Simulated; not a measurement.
# Simulated STM of Ag(100)-(3x1) missing row, part 2 of 2

Aim: Tersoff-Hamann images and vacuum spectra of Ag(100)-(3x1) missing row.

Plane-wave DFT, PBEsol, built-in PAW (the session's first sound run).

So far, work function, upper face (eV): step 2 (relaxation) 4.21; step 3 (images and spectra) 4.22.

**4. Another functional: hamiltonian.xc = "lda"**

This step: plane-wave DFT, LDA, built-in PAW; Tersoff-Hamann images, but for the change named below.

The geometry is kept and the functional is LDA; other changes against the main runs: but for the change named below files.

Input file input.yaml:

```yaml
crystal:
  lattice:
    - [8.6762002052, 0.0, 0.0]
    - [0.0, 2.8920667351, 0.0]
    - [0.0, 0.0, 23.135]
  atoms:
    - { symbol: Ag, position: [0.1666666667, 0.5, 0.3674086881] }
    - { symbol: Ag, position: [0.5000000017, 0.5, 0.3674086881] }
    - { symbol: Ag, position: [0.8333333317, 0.5, 0.3674086881] }
    - { symbol: Ag, position: [1.7e-09, 0.0, 0.455802896] }
    - { symbol: Ag, position: [0.3333333317, 0.0, 0.455802896] }
    - { symbol: Ag, position: [0.6666666667, 0.0, 0.455802896] }
    - { symbol: Ag, position: [0.1666666667, 0.5, 0.5401988691] }
    - { symbol: Ag, position: [0.505866516, 0.5, 0.5431971238] }
    - { symbol: Ag, position: [0.8274668173, 0.5, 0.5431971238] }
    - { symbol: Ag, position: [0.0032475755, 0.0, 0.6232183693] }
    - { symbol: Ag, position: [0.3300857579, 0.0, 0.6232183693] }
kpoints:
  mp_grid: { grid: [8, 20, 1] }
hamiltonian:
  xc: lda
scf:
  occupations: { method: fermi_dirac, width: 0.05 }
  convergence: { dr2_threshold: 1.0e-09 }
  n_extra_bands: 23
efield:
  axis: 3
  dipole_correction: true
  ramp_position: 0.97
  ramp_width: 0.06
output:
  band_densities: [{ e_range: [-1.0, 0] }, { e_range: [0, 1.0] }]
  write_potential: true
  write_density: true
  volumetric_format: npy
```

Launch:

```sh
> dft run input.yaml --threads 4 --pin off --max-ram 6144MiB --backend cpu --events-out ev --progress --plain --runs-dir out
```

Elapsed: 97 s, on 4 threads of Intel Xeon Platinum 8559C (Emerald Rapids), shared host; peak memory 4.4 GiB; 6.3 min of CPU time.

This step gave:

```
energy at zero smearing        : -82035.0710 eV
work function, upper face      : 4.520 eV
work function, lower face      : 4.651 eV
dipole along the normal        : 0.01805 e·Å
decay constant at -1 V         : 1.221 Å⁻¹
decay constant at +1 V         : 1.044 Å⁻¹
step between the vacuum levels : -0.1302 eV
```

The work function comes to 4.52 eV, +0.30 eV from the first level.

**5. Another functional: hamiltonian.xc = "rpbe"**

This step: plane-wave DFT, RPBE, built-in PAW; Tersoff-Hamann images, but for the change named below.

The geometry is kept and the functional is RPBE; other changes against the main runs: but for the change named below files.

input.yaml, as its differences from that of step 4:

```diff
@@ -20,3 +20,3 @@
 hamiltonian:
-  xc: lda
+  xc: rpbe
 scf:
```

Elapsed: 95 s, on 4 threads; peak memory 4.4 GiB.

This step gave:

```
energy at zero smearing        : -83581.3882 eV
work function, upper face      : 3.912 eV
work function, lower face      : 4.021 eV
dipole along the normal        : 0.01515 e·Å
decay constant at -1 V         : 1.128 Å⁻¹
decay constant at +1 V         : 0.9361 Å⁻¹
step between the vacuum levels : -0.1092 eV
```

The work function comes to 3.91 eV, -0.31 eV from the first level.

**6. The same run with other settings**

This step: plane-wave DFT, PBEsol, built-in PAW; Tersoff-Hamann images.

A run with a changed input: it repeats the earlier run that gave the images with kpoints.mp_grid.grid from [8, 20, 1] to [2, 5, 1]; its output block differs too.

input.yaml, as its differences from that of step 5:

```diff
@@ -18,5 +18,5 @@
 kpoints:
-  mp_grid: { grid: [8, 20, 1] }
+  mp_grid: { grid: [2, 5, 1] }
 hamiltonian:
-  xc: rpbe
+  xc: pbesol
 scf:
```

Wall time 13 s (4 threads); peak memory 1.7 GiB; 48 s of CPU time.

```
                      quantity  this run  earlier run  difference
work function, upper face (eV)     4.353        4.220        0.13
work function, lower face (eV)     4.474        4.352        0.12
 dipole along the normal (e·Å)   0.01675      0.01835     -0.0016
  decay constant at -1 V (Å⁻¹)     1.217        1.180       0.037
  decay constant at +1 V (Å⁻¹)     1.005       0.9961      0.0092
```

What moves beyond 0.01 in its unit (for the dipole 0.5 % and 5e-5 e·Å): dipole along the normal (-0.0016 e·Å), work function, upper face (+0.133 eV), work function, lower face (+0.122 eV) and decay constant at -1 V (+0.0368 Å⁻¹).

The change shows in the results, which are not taken further.

**7. A changed input: efield.amplitude = 0.02 and efield.ramp_width = 0.15**

Another changed input: it repeats the earlier run that gave the images with efield.amplitude to 0.02 and efield.ramp_width from 0.06 to 0.15; its output block differs too.

input.yaml, as its differences from that of step 6:

```diff
@@ -18,3 +18,3 @@
 kpoints:
-  mp_grid: { grid: [2, 5, 1] }
+  mp_grid: { grid: [8, 20, 1] }
 hamiltonian:
@@ -29,3 +29,4 @@
   ramp_position: 0.97
-  ramp_width: 0.06
+  ramp_width: 0.15
+  amplitude: 0.02
 output:
```

The job ended after 1.9 min (4 threads; peak memory 4.4 GiB; 7.5 min of CPU time).

Numbers from this step:

```yaml
energy_at_zero_smearing: -82740.8920 eV
dipole_along_the_normal: 0.04264 e·Å
decay_constant_at_minus_1_v: 1.188 Å⁻¹
decay_constant_at_plus_1_v: 1.005 Å⁻¹
```

```
                     quantity  this run  earlier run  difference
dipole along the normal (e·Å)   0.04264      0.01835       0.024
 decay constant at -1 V (Å⁻¹)     1.188        1.180      0.0076
 decay constant at +1 V (Å⁻¹)     1.005       0.9961      0.0089
```

The applied field differs between the two, so the dipoles differ in any case.

**8. What came out**

```
work function                                                       : 4.22 eV
filled states, sample bias -0.3 V, setpoint the mean density at 4 Å : corrugation 1.0 Å, highest 1.4 Å off the nearest upper atom (Ag)
filled states, sample bias -1 V, setpoint the mean density at 4 Å   : corrugation 0.84 Å, highest 1.3 Å off the nearest upper atom (Ag)
filled states, sample bias -2 V, setpoint the mean density at 4 Å   : corrugation 0.86 Å, highest 1.4 Å off the nearest upper atom (Ag)
empty states, sample bias +0.3 V, setpoint the mean density at 4 Å  : corrugation 0.88 Å, highest over Ag
empty states, sample bias +1 V, setpoint the mean density at 4 Å    : corrugation 0.88 Å, highest 1.4 Å off the nearest upper atom (Ag)
empty states, sample bias +2 V, setpoint the mean density at 4 Å    : corrugation 0.87 Å, highest 0.8 Å off the nearest upper atom (Ag)
```

The bright spots lie over a site between the upper atoms in the filled states and over Ag or, by bias and height, over a site between the upper atoms or, by bias and height, over a point to the side of Ag in the empty states, with corrugations from 0.84 to 1.0 Å. Between 3 and 5 Å the density falls as exp(−2κz) with κ from 0.92 to 1.20 Å⁻¹, so the current drops by a factor of 6.3 to 11 per ångström. The Tersoff-Hamann model takes an s-wave tip and leaves out forces between tip and sample. Images nearer than 3 Å are at the edge of what it can describe. The in-plane cell was held at the value typed in, not relaxed. Spin-orbit coupling is left out, which matters for the bands of elements this heavy.

[Logs are printed without paths, hosts, clocks, repeated set-up lines and the standing remarks that a program may print on its own settings, such as how far it seeks lower states.]

[Hosts, paths, dates, database ids (printed as entryN), source tags and the programs' standing remarks are cut or masked in the printed files.]
